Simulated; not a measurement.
# InSe monolayer under uniaxial strain along the armchair direction, normal to a, with the width clamped

Wanted: the shifts of the zone-centre modes of InSe monolayer with strain.

Program: an electronic-structure code. Level of theory: DFT PBEsol, scalar-relativistic, plane waves, PAW; PAW set soft_1. Results are calculated unless marked as measured.

## (1) The starting structure

The cell holds 4 atoms: 2 In and 2 Se. Cell: a = 4.130 Å, b = 4.130 Å, c = 34.100 Å, α = 90.0°, β = 90.0°, γ = 120.0°. Vacuum lies along c. The height across the vacuum is the one that the program set for its solve, not the one typed.

Structure file:

```cif
data_structure
_symmetry_space_group_name_H-M 'P 1'
_symmetry_Int_Tables_number 1
_cell_length_a 4.1300
_cell_length_b 4.1300
_cell_length_c 34.1000
_cell_angle_alpha 90.000
_cell_angle_beta 90.000
_cell_angle_gamma 120.000
_cell_volume 503.71
loop_
_atom_site_label
_atom_site_type_symbol
_atom_site_fract_x
_atom_site_fract_y
_atom_site_fract_z
_atom_site_occupancy
In1 In 0.33333 0.66667 0.36364 1
In2 In 0.33333 0.66667 0.28153 1
Se3 Se 0.66667 0.33333 0.39809 1
Se4 Se 0.66667 0.33333 0.24707 1
```

## (2) Relaxation

The cell and atoms are relaxed, since residual forces and stress would shift the frequencies. The program lengthens the typed cell of 22.0 Å along the normal to 34.1 Å, as its cut-off of the electrostatics needs, and moves no atom.

The input, input.yaml:

```yaml
crystal:
  lattice:
    - [4.13, 0.0, 0.0]
    - [-2.065, 3.57668, 0.0]
    - [0.0, 0.0, 22.0]
  atoms:
    - { symbol: In, position: [0.333333, 0.666667, 0.563636] }
    - { symbol: In, position: [0.333333, 0.666667, 0.436364] }
    - { symbol: Se, position: [0.666667, 0.333333, 0.617045] }
    - { symbol: Se, position: [0.666667, 0.333333, 0.382955] }
  periodic: [true, true, false]
kpoints:
  mp_grid: { grid: [9, 9, 1] }
hamiltonian:
  xc: pbesol
  pseudopotentials: { kind: paw, paw: { folder: soft_1 }, xc_functional: pbe }
scf:
  occupations: { method: gaussian, width: 0.02 }
output:
  forces: true
  stress: true
  eigenvalues: true
  write_density: true
  write_potential: true
  elf: true
  volumetric_format: npy
relax:
  adjacent_minimum: "off"
  f_tol: 0.005
  max_steps: 80
  cell: { stress_2d_tol: 0.02 }
```

Command:

```console
dft run input.yaml --threads 4 --pin off --max-ram 16384MiB --backend cpu --events-out ev --progress --plain --runs-dir out
```

Numbers of over 12 decimals in the logs are rounded to 6 here.

The program printed:

```text
Warning: crystal.periodic: the lattice vector that does not repeat stood 0.000° off the slab's normal, 22.000 Å along it as the deck builds it. The run solves the slab on a vector along the normal, 34.100 Å long, with every atom where it was (on the deck's vector they left 16.85 Å outside them, and the widest stretch free of ions among them is 2.80 Å). A fractional position that the run reports is one of the run's ce [...]
Warning: the atoms were moved onto the symmetric positions of the space group found under crystal.symmetry.tolerance 1.0e-5 (fractional; no operation is sought that the atoms, as they stand in a round, miss by more than twice it, and no atom is moved by as much as it), and the run uses the moved positions. Before a round's move an operation carried an atom to 4.13e-6 Å from where it should land, the largest such dist [...]
crystal.periodic: the lattice vector that does not repeat stood 0.000° off the slab's normal, 22.000 Å along it as the deck builds it. The run solves the slab on a vector along the normal, 34.100 Å long, with every atom where it was (on the deck's vector they left 16.85 Å outside them, and the widest stretch free of ions among them is 2.80 Å). A fractional position that the run reports is one of the run's cell, which [...]
Engine: dft, aarch64-unknown-linux-gnu
Pseudopotentials: kind: paw
Pseudopotential: In, paw, valence charge 13, recommended cutoff 420 eV (normal), soft_1/In.paw
Pseudopotential: Se, paw, valence charge 16, recommended cutoff 420 eV (normal), soft_1/Se.paw
Functional definition: PBEsol
  exchange = pbesol_x
  correlation = pbesol_c
Crystal: 4 atoms, lattice volume = 503.714 Å³
Basis set: ecut = 420 eV, 9725 PW (Γ), exchange–correlation on 60×60×480 points (8 copies of the dense FFT grid, shifted against one another)
Bands: 35, of which v1, the nominal top of the filled ones, is band 29 counted from 1 (28 counted from 0)
Symmetry: 12 space group operations
Space group: P-6m2 (ITA 187), of the structure as read, at distance tolerance 8.0e-5 Å
k-points: 12 of 81 (time reversal used)
Non-local potential: In, projectors of the file, l = 0: 2, l = 1: 2, l = 2: 2, l = 3: 1
Non-local potential: Se, projectors of the file, l = 0: 2, l = 1: 2, l = 2: 3, l = 3: 1
PAW form: soft (Blöchl's): semilocal exchange-correlation on the pseudo side does not see the compensation charge
PAW frozen core: In, regenerated for the run's functional, and the local potential with it (the file was generated under x = pbe(κ = 0.804, μ = 0.219515), c = pbe(β = 0.066725))
PAW frozen core: Se, regenerated for the run's functional, and the local potential with it (the file was generated under x = pbe(κ = 0.804, μ = 0.219515), c = pbe(β = 0.066725))
PAW one-centre angular grid: In, 590 points (default); XC on 64 Gauss nodes
PAW one-centre angular grid: Se, 590 points (default); XC on 64 Gauss nodes
Initial density: superposition of atomic densities (neutral atoms: chi_scale 0, normalization atom)
Initial wavefunctions: pseudopotential atomic-orbital guess
Functional: x = pbesol(κ = 0.804, μ = 0.123457), c = pbesol(β = 0.046)
iter 1 solved again at ethr=3.01e-3 eV; its pass at ethr=3.10e-3 eV (dr2=1.74e0 eV) is discarded
SCF iter   1: F=—  HF=-21901.677606 eV  |F-HF|=—  |Δ(HF+E_count)|=         —  Δρ=1.40e-2  dr2=1.76e0  ethr=3.01e-3  ⟨swp⟩=1.0  Hψ=3010  notcnv=0
preconditioner: auto → Resta (q_TF=auto, 1.903 Å⁻¹)  ε∞=1.6  [insulator: Δε(μ)=1.181 eV  Ē_g=13.459 eV  σ=0.020 eV  W_gap=1.00  n_scr=62 (ndim 8)  ℏωp=10.2 eV  f_vac=0.738  D(μ)=0.00/eV (n_scr^D=0)  ε∞_Penn≈1.6  vacuum switching on, ρ_ref=1.3e-2 e/Å³]
SCF iter   2: F=—  HF=-21901.256774 eV  |F-HF|=—  |Δ(HF+E_count)|=   4.21e-1  Δρ=6.92e-3  dr2=4.26e-1  ethr=3.01e-3  ⟨swp⟩=5.2  Hψ=976  notcnv=0  defer=1
SCF iter   3: F=—  HF=-21901.203865 eV  |F-HF|=—  |Δ(HF+E_count)|=   5.29e-2  Δρ=3.68e-3  dr2=1.24e-1  ethr=7.34e-4  ⟨swp⟩=4.0  Hψ=911  notcnv=0  defer=14
SCF iter   4: F=—  HF=-21901.185709 eV  |F-HF|=—  |Δ(HF+E_count)|=   1.82e-2  Δρ=1.30e-3  dr2=6.75e-3  ethr=2.14e-4  ⟨swp⟩=3.4  Hψ=746  notcnv=0  defer=14
SCF iter   5: F=—  HF=-21901.186104 eV  |F-HF|=—  |Δ(HF+E_count)|=   3.96e-4  Δρ=2.64e-4  dr2=2.47e-4  ethr=1.16e-5  ⟨swp⟩=2.8  Hψ=697  notcnv=0  defer=14
SCF iter   6: F=—  HF=-21901.186243 eV  |F-HF|=—  |Δ(HF+E_count)|=   1.38e-4  Δρ=6.85e-5  dr2=1.67e-5  ethr=4.25e-7  ⟨swp⟩=3.3  Hψ=905  notcnv=0  defer=14
SCF iter   7: F=—  HF=-21901.186283 eV  |F-HF|=—  |Δ(HF+E_count)|=   4.01e-5  Δρ=1.86e-5  dr2=1.78e-6  ethr=2.88e-8  ⟨swp⟩=3.1  Hψ=772  notcnv=0  defer=14
iter 8 did not close the SCF: its close was put off until two iterations running show no level that it waits for move by more than its bar (scf_convergence_deferred on its scf_iter line)
SCF iter   8: F=-21901.186284 eV  HF=-21901.186283 eV  |F-HF|=4.31e-8  |Δ(HF+E_count)|=   6.43e-7  Δρ=2.96e-6  dr2=4.41e-8  ethr=1.72e-10  ⟨swp⟩=22.5  Hψ=4456  notcnv=0
iter 9 did not close the SCF: its close was put off until two iterations running show no level that it waits for move by more than its bar (scf_convergence_deferred on its scf_iter line)
SCF iter   9: F=-21901.186284 eV  HF=-21901.186284 eV  |F-HF|=2.53e-9  |Δ(HF+E_count)|=   5.85e-8  Δρ=8.28e-7  dr2=3.49e-9  ethr=7.61e-11  ⟨swp⟩=9.1  Hψ=2913  notcnv=0
SCF iter  10: F=-21901.186284 eV  HF=-21901.186284 eV  |F-HF|=2.69e-10  |Δ(HF+E_count)|=  9.82e-11  Δρ=2.64e-7  dr2=3.55e-10  ethr=6.01e-12  ⟨swp⟩=8.2  Hψ=2845  notcnv=0
SCF 1 converged in 10 iterations: F = -21901.186284 eV  dr2 = 3.55e-10
  greatest PAW one-centre occupation: 1.000 electrons in one spin orbital (limit 2), on the Se atom at site 2 (counted from 0), in its partial waves of l = 2
relax step   1: F+E_penalty+E_count = -21901.18628353 eV  Δ(F+E_penalty+E_count) = +0.000e0 eV  max|allowed force component| = 2.652e-1 eV/Å  Δτ_max = 0.0000 Å  P = -1.525 N/m  Ω = 503.714 Å³  fix = [c, alpha, beta]  reactions: c -0.000 N/m  (10 SCF iters, dr2 threshold 1.00e-7 eV, accepted)
Crystal: 4 atoms, lattice volume = 479.529 Å³
Basis set: ecut = 420 eV, 9365 PW (Γ), exchange–correlation on 60×60×480 points (8 copies of the dense FFT grid, shifted against one another)
Initial density: handed on by an earlier stage of this run
Initial wavefunctions: those handed on with the density
iter 1 solved again at ethr=8.17e-5 eV; its pass at ethr=3.10e-3 eV (dr2=4.74e-2 eV) is discarded
SCF iter   1: F=—  HF=-21901.234672 eV  |F-HF|=—  |Δ(HF+E_count)|=         —  Δρ=2.37e-3  dr2=4.77e-2  ethr=8.17e-5  ⟨swp⟩=2.7  Hψ=2862  notcnv=0
[...]
iter 1 solved again at ethr=8.01e-6 eV; its pass at ethr=3.10e-3 eV (dr2=4.65e-3 eV) is discarded
SCF iter   1: F=—  HF=-21901.253668 eV  |F-HF|=—  |Δ(HF+E_count)|=         —  Δρ=7.40e-4  dr2=4.47e-3  ethr=8.01e-6  ⟨swp⟩=3.1  Hψ=2484  notcnv=0
preconditioner: auto → Resta (q_TF=auto, 1.920 Å⁻¹)  ε∞=1.6  [insulator: Δε(μ)=1.571 eV  Ē_g=13.799 eV  σ=0.020 eV  W_gap=1.00  n_scr=62 (ndim 8)  ℏωp=10.5 eV  f_vac=0.740  D(μ)=0.00/eV (n_scr^D=0)  ε∞_Penn≈1.6  vacuum switching on, ρ_ref=1.4e-2 e/Å³]
SCF iter   2: F=—  HF=-21901.252715 eV  |F-HF|=—  |Δ(HF+E_count)|=   9.53e-4  Δρ=4.36e-4  dr2=1.57e-3  ethr=7.70e-6  ⟨swp⟩=3.3  Hψ=702  notcnv=0
SCF iter   3: F=—  HF=-21901.252481 eV  |F-HF|=—  |Δ(HF+E_count)|=   2.34e-4  Δρ=1.89e-4  dr2=4.46e-4  ethr=2.70e-6  ⟨swp⟩=3.2  Hψ=708  notcnv=0
SCF iter   4: F=—  HF=-21901.252400 eV  |F-HF|=—  |Δ(HF+E_count)|=   8.12e-5  Δρ=5.64e-5  dr2=2.00e-5  ethr=7.69e-7  ⟨swp⟩=2.4  Hψ=629  notcnv=0
SCF iter   5: F=—  HF=-21901.252431 eV  |F-HF|=—  |Δ(HF+E_count)|=   3.14e-5  Δρ=1.47e-5  dr2=8.76e-7  ethr=3.44e-8  ⟨swp⟩=2.9  Hψ=718  notcnv=0
SCF iter   6: F=-21901.252431 eV  HF=-21901.252431 eV  |F-HF|=6.32e-9  |Δ(HF+E_count)|=   3.69e-7  Δρ=1.87e-6  dr2=1.66e-8  ethr=6.90e-10  ⟨swp⟩=17.0  Hψ=4342  notcnv=0
SCF 3 converged in 6 iterations: F = -21901.252431 eV  dr2 = 1.66e-8
  Residual-converged pass: ⟨swp⟩=1.0  Hψ=468  notcnv=0  max |occ|·‖R‖ = 7.0e-9 eV (tolerance 1.0e-8 eV)  dr2=1.66e-8  dr2_onsite=1.16e-8  max |Δocc| = 0.0e0
relax step   3: F+E_penalty+E_count = -21901.25243148 eV  Δ(F+E_penalty+E_count) = -3.072e-2 eV  max|allowed force component| = 8.792e-2 eV/Å  Δτ_max = 0.0256 Å  P = -0.695 N/m  Ω = 478.228 Å³  energy of the carried Pulay correction = +5.722e-4 eV  fix = [c, alpha, beta]  reactions: c -0.000 N/m  (6 SCF iters, dr2 threshold 4.00e-7 eV, accepted)
[...]
relax step   4: F+E_penalty+E_count = -21901.25676663 eV  Δ(F+E_penalty+E_count) = -4.335e-3 eV  max|allowed force component| = 1.194e-2 eV/Å  Δτ_max = 0.0044 Å  P = -0.003 N/m  Ω = 471.485 Å³  energy of the carried Pulay correction = +7.322e-4 eV  fix = [c, alpha, beta]  reactions: c -0.000 N/m  (5 SCF iters, dr2 threshold 4.00e-7 eV, accepted)
[...]
relax step   5: F+E_penalty+E_count = -21901.25677267 eV  Δ(F+E_penalty+E_count) = -6.046e-6 eV  max|allowed force component| = 8.993e-4 eV/Å  Δτ_max = 0.0007 Å  P = -0.000 N/m  Ω = 471.627 Å³  energy of the carried Pulay correction = +7.288e-4 eV  fix = [c, alpha, beta]  reactions: c -0.000 N/m  (4 SCF iters, dr2 threshold 8.91e-9 eV, accepted)
Basis set: ecut = 420 eV, 9281 PW (Γ), exchange–correlation on 54×54×480 points (8 copies of the dense FFT grid, shifted against one another)
Initial wavefunctions: pseudopotential atomic-orbital guess (no wavefunctions were taken with the density)
iter 1 solved again at ethr=1.88e-7 eV; its pass at ethr=3.10e-3 eV (dr2=1.09e-4 eV) is discarded
SCF iter   1: F=—  HF=-21901.256077 eV  |F-HF|=—  |Δ(HF+E_count)|=         —  Δρ=2.92e-5  dr2=7.43e-7  ethr=1.88e-7  ⟨swp⟩=6.1  Hψ=4331  notcnv=0
SCF iter   2: F=—  HF=-21901.256096 eV  |F-HF|=—  |Δ(HF+E_count)|=   1.92e-5  Δρ=1.44e-5  dr2=2.20e-7  ethr=1.28e-9  ⟨swp⟩=2.9  Hψ=884  notcnv=0
SCF iter   3: F=—  HF=-21901.256096 eV  |F-HF|=—  |Δ(HF+E_count)|=   1.15e-7  Δρ=3.44e-6  dr2=6.28e-8  ethr=3.79e-10  ⟨swp⟩=3.1  Hψ=705  notcnv=0
SCF iter   4: F=—  HF=-21901.256096 eV  |F-HF|=—  |Δ(HF+E_count)|=   1.46e-9  Δρ=1.30e-6  dr2=4.45e-8  ethr=1.08e-10  ⟨swp⟩=3.2  Hψ=887  notcnv=0
SCF iter   5: F=—  HF=-21901.256096 eV  |F-HF|=—  |Δ(HF+E_count)|=   7.35e-9  Δρ=2.55e-7  dr2=5.12e-10  ethr=7.68e-11  ⟨swp⟩=2.3  Hψ=493  notcnv=0
SCF iter   6: F=—  HF=-21901.256096 eV  |F-HF|=—  |Δ(HF+E_count)|=  2.18e-11  Δρ=9.92e-8  dr2=4.48e-11  ethr=1.00e-12  ⟨swp⟩=3.2  Hψ=847  notcnv=0
SCF iter   7: F=—  HF=-21901.256096 eV  |F-HF|=—  |Δ(HF+E_count)|=  1.02e-10  Δρ=4.01e-8  dr2=7.33e-12  ethr=1.00e-12  ⟨swp⟩=1.5  Hψ=426  notcnv=0
SCF iter   8: F=-21901.256096 eV  HF=-21901.256096 eV  |F-HF|=1.49e-10  |Δ(HF+E_count)|=  6.91e-11  Δρ=1.08e-8  dr2=7.13e-13  ethr=1.00e-12  ⟨swp⟩=10.2  Hψ=2606  notcnv=0
SCF 6 converged in 8 iterations: F = -21901.256096 eV  dr2 = 7.13e-13
relax step   6: F+E_penalty+E_count = -21901.25609617 eV  Δ(F+E_penalty+E_count) = +6.765e-4 eV  max|allowed force component| = 9.656e-4 eV/Å  Δτ_max = 0.0000 Å  P = -0.003 N/m  Ω = 471.627 Å³  fix = [c, alpha, beta]  reactions: c -0.000 N/m  stress off target by 2.53e-3 N/m on what of the cell is left free  SCF on the basis re-selected at this cell (its energy is not comparable with the rows above)  (8 SCF iters)
basis re-selected at this cell: Δ(F+E_penalty+E_count) = +6.765e-4 eV, ΔP = -0.003 N/m vs the last step (what re-selecting the basis moved, of the pressure what is left beyond the Pulay correction that the steps carried, after the strain that the cell walked since its last selection, with what the two solves' SCF thresholds leave and, on support functions, any second-order correction that the steps lacked; it is no measure of the basis error at this ecutwfc). The dense FFT grid was sized anew with the basis: this SCF ran on 27×27×240 points, the steps before it on 30×30×240, so part of this shift can come from that change (see relax.cell in the input reference). [rest of the remark cut]
SCF converged after 8 iterations
Free energy (F): -21901.256096 eV
Harris-Foulkes:  -21901.256096 eV  (|F-HF|=1.49e-10)
Internal energy: -21901.256096 eV  (E = F + TS)
E sigma→0 (E₀):  -21901.256096 eV
Fermi energy:    -5.184110 eV
--- Per-component energies (eV) ---
  E_band       = -1637.074532
  E_kinetic    = 658.631320
  E_local      = -139198.169181  (includes V_loc(G=0)·N_el)
  E_nonlocal   = -48.283341
  E_hartree    = 69121.614613
  E_xc         = -451.578519
  E_vxc        = -358.622452  (∫ρ·V_xc dr)
  E_paw        = -12449.054489  (= ΣΔE_a)
  E_vpaw       = -933.859654  (= ΣTr[D̂ρ^β])
  E_aug_tail   = -0.000472  (compensation charges beyond the density's cutoff)
  E_ewald      = 60463.095262
  E_core_change = 2.488711  (= ΣΔE_core)
  E_smearing   = -0.000000  (= −TS)
  E_closure    = -0.000000  (closes the sum)
  Σ components = -21901.256096   (vs F -21901.256096, Δ=0.00e0)
--- Forces (eV/Å), atoms counted from 1 ---
  atom   1  In     0.00000000    -0.00000000    -0.00019082
  atom   2  In     0.00000000    -0.00000000     0.00019082
  atom   3  Se    -0.00000000     0.00000000     0.00096564
  atom   4  Se    -0.00000000     0.00000000    -0.00096564
  max |Σ_I F_I| component: 4.35e-17 eV/Å
--- 2D stress c σ (N/m, compression-positive) ---
       -0.002534       0.000000       0.000000
        0.000000      -0.002534       0.000000
        0.000000       0.000000       0.000000
  P = ½ c Tr σ = -0.0025 N/m
--- Band table (eV; the first three rows and the last of 12) ---
  k-point 0: bands = [... 25 lower, -6.4585, -6.3805, -6.3805, -6.0815, -4.3608, -3.1985, -0.9092 (-0.9091°), -0.9092 (-0.9091°), ... 2 higher]
  k-point 1: bands = [... 25 lower, -7.0316, -6.6148, -6.5185, -6.0166, -3.7642, -2.5835, -1.5387 (-1.5387°), -0.7861 (-0.7860°), ... 2 higher]
  k-point 2: bands = [... 25 lower, -7.7164, -6.9678, -6.8337, -6.0401, -3.2003, -2.9204, -1.2252 (-1.2252°), -1.0236 (-1.0236°), ... 2 higher]
  k-point 11: bands = [... 25 lower, -8.8527, -7.7852, -7.3018, -7.1058, -3.4916, -2.8032, -1.9600, -0.9783, ... 2 higher]
  ° read free of the cell's end (the report's vacuum.weakly_bound_levels)
--- Relaxed structure (5 steps of the walk, 5 accepted, 1 SCFs on fresh bases) ---
  F+E_penalty+E_count = -21901.25609617 eV   max|allowed force component| = 9.656e-4 eV/Å   (the final SCF, on the basis selected at the relaxed cell)
  cell:  # Å, volume = 471.6270 Å³
    - [3.996291, 0, 0.0]
    - [-1.998145, 3.460889, 0.0]
    - [0.0, 0.0, 34.099960]
  atoms:
    - { symbol: In, position: [0.333333, 0.666667, 0.363243] }
    - { symbol: In, position: [0.333333, 0.666667, 0.281919] }
    - { symbol: Se, position: [0.666667, 0.333333, 0.400864] }
    - { symbol: Se, position: [0.666667, 0.333333, 0.244298] }
```

Wall time 42 s (4 threads of Arm Neoverse V1, shared host); peak memory 0.93 GiB.

The steps of the relaxation:

```csv
step,energy less that of the first step (eV),largest force component (eV/Å),volume (Å³)
1,0.0000,0.2652,503.71
2,-0.0354,0.6371,479.53
3,-0.0661,0.0879,478.23
4,-0.0705,0.0119,471.49
5,-0.0705,0.0009,471.63
6*,-0.0698,0.0010,471.63
```

Relaxation steps marked * repeat the geometry before them on a plane-wave basis chosen anew for their cell, so energy and pressure can jump there.

The run keeps the 12 symmetry operations that it works with, so distortions that break them were not tested.

```csv
cell as run,before,after,change
a (Å),4.130,3.996,-3.2 %
b (Å),4.130,3.996,-3.2 %
```

The atoms that moved most (Å, along periodic axes as changes of fractional coordinates times the final cell, across vacuum about the mean position):

```csv
atom,dx,dy,dz,length
Se4,0.000,0.000,-0.094,0.094
Se3,0.000,0.000,0.094,0.094
In2,0.000,0.000,0.013,0.013
In1,0.000,0.000,-0.013,0.013
```

Final coordinates:

```xyz
4
Lattice="3.9963 0.0000 0.0000 -1.9981 3.4609 0.0000 0.0000 0.0000 34.1000" Properties=species:S:1:pos:R:3
In    0.0000    2.3073   12.3866
In    0.0000    2.3073    9.6134
Se    1.9981    1.1536   13.6694
Se    1.9981    1.1536    8.3306
```

This step gave:

| Item | Value |
| --- | --- |
| gap on the k-mesh | 1.647 eV |
| area per atom | 3.458 Å² |

Electrostatic potential energy in the ac plane at fractional y = 0.333, with atoms of Se within 0.2 Å of it. With pseudopotentials it is smooth inside the atoms' cores, unlike the true potential.

Values in eV, 24 rows by 14 columns, each cell a mean:
```
  0   0   0   0   0   0   0   0   0   0   0   0   0   0
  0   0   0   0   0   0   0   0   0   0   0   0   0   0
  0   0   0   0   0   0   0   0   0   0   0   0   0   0
  0   0   0   0   0   0   0   0   0   0   0   0   0   0
  0   0   0   0   0   0   0   0   0   0   0   0   0   0
  0   0   0   0   0   0   0   0   0   0   0   0   0   0
  0   0   0   0   0   0   0   0   0   0   0   0   0   0
  0   0   0   0   0   0   0   0   0   0   0   0   0   0
  0   0   0   0   0   0   0   0   0   0   0   0   0   0
  0   0   0   0   0   0   0   0   0   0   0   0   0   0
  0   0   0   0   0   0   0   0   0   0   0   0   0   0
  0   0   0   0   0   0   0   0   0   0   0   0   0   0
  0   0   0   0   0   0   0   0   0   0   0   0   0   0
 -1  -1  -1  -1  -1  -2  -3  -6  -8  -8  -8  -7  -4  -2
 -5  -4  -5  -4  -4  -6 -12 -15 -11  -7  -8 -14 -14  -8
 -5  -7  -8  -8  -6  -4  -3  -3  -3  -3  -3  -3  -3  -4
 -4  -5  -5  -5  -4  -3  -2  -2  -2  -1  -1  -2  -2  -3
 -6  -7  -8  -7  -6  -6  -8 -11 -10  -9  -9 -11  -9  -7
 -2  -1  -1  -1  -2  -4  -8 -12 -10  -8  -8 -12 -10  -6
  0   0   0   0   0   0   0   0   0  -1   0   0   0   0
  0   0   0   0   0   0   0   0   0   0   0   0   0   0
  0   0   0   0   0   0   0   0   0   0   0   0   0   0
  0   0   0   0   0   0   0   0   0   0   0   0   0   0
  0   0   0   0   0   0   0   0   0   0   0   0   0   0
```
Columns run along a (4.0 Å; values clipped at the 3rd and 97th percentile), rows up along c (34.1 Å). Atoms in or near the plane, at fractional coordinates: Se at (0.67, 0.40), Se at (0.67, 0.24).

Valence density in the ac plane at fractional y = 0.333, with atoms of Se within 0.2 Å of it. It is the smooth field of the valence electrons, not physical close to the nuclei.

Values in e/Å³, 24 rows by 14 columns, each cell a mean:
```
 0  0  0  0  0  0  0  0  0  0  0  0  0  0
 0  0  0  0  0  0  0  0  0  0  0  0  0  0
 0  0  0  0  0  0  0  0  0  0  0  0  0  0
 0  0  0  0  0  0  0  0  0  0  0  0  0  0
 0  0  0  0  0  0  0  0  0  0  0  0  0  0
 0  0  0  0  0  0  0  0  0  0  0  0  0  0
 0  0  0  0  0  0  0  0  0  0  0  0  0  0
 0  0  0  0  0  0  0  0  0  0  0  0  0  0
 0  0  0  0  0  0  0  0  0  0  0  0  0  0
 0  0  0  0  0  0  0  0  0  0  0  0  0  0
 0  0  0  0  0  0  0  0  0  0  0  0  0  0
 0  0  0  0  0  0  0  0  0  0  0  0  0  0
 0  0  0  0  0  0  0  0  0  0  0  0  0  0
 0  0  0  0  0  0  0  0  1  1  1  0  0  0
 0  0  0  0  0  0  1  2  7 19 13  3  1  0
 0  0  0  0  0  0  0  0  0  0  0  0  0  0
 0  0  0  0  0  0  0  0  0  0  0  0  0  0
 0  0  0  0  0  0  0  1  3  7  5  1  0  0
 0  0  0  0  0  0  0  1  5 13  9  2  1  0
 0  0  0  0  0  0  0  0  0  0  0  0  0  0
 0  0  0  0  0  0  0  0  0  0  0  0  0  0
 0  0  0  0  0  0  0  0  0  0  0  0  0  0
 0  0  0  0  0  0  0  0  0  0  0  0  0  0
 0  0  0  0  0  0  0  0  0  0  0  0  0  0
```
Columns run along a (4.0 Å), rows up along c (34.1 Å). Atoms in or near the plane, at fractional coordinates: Se at (0.67, 0.40), Se at (0.67, 0.24).

(Part 1 of 3 ends here.)

[Logs are printed without paths, hosts, clocks, repeated set-up lines and the standing remarks that a program may print on its own settings, such as how far it seeks lower states.]

[Hosts, paths, dates, database ids (printed as entryN), source tags and the programs' standing remarks are cut or masked in the printed files.]
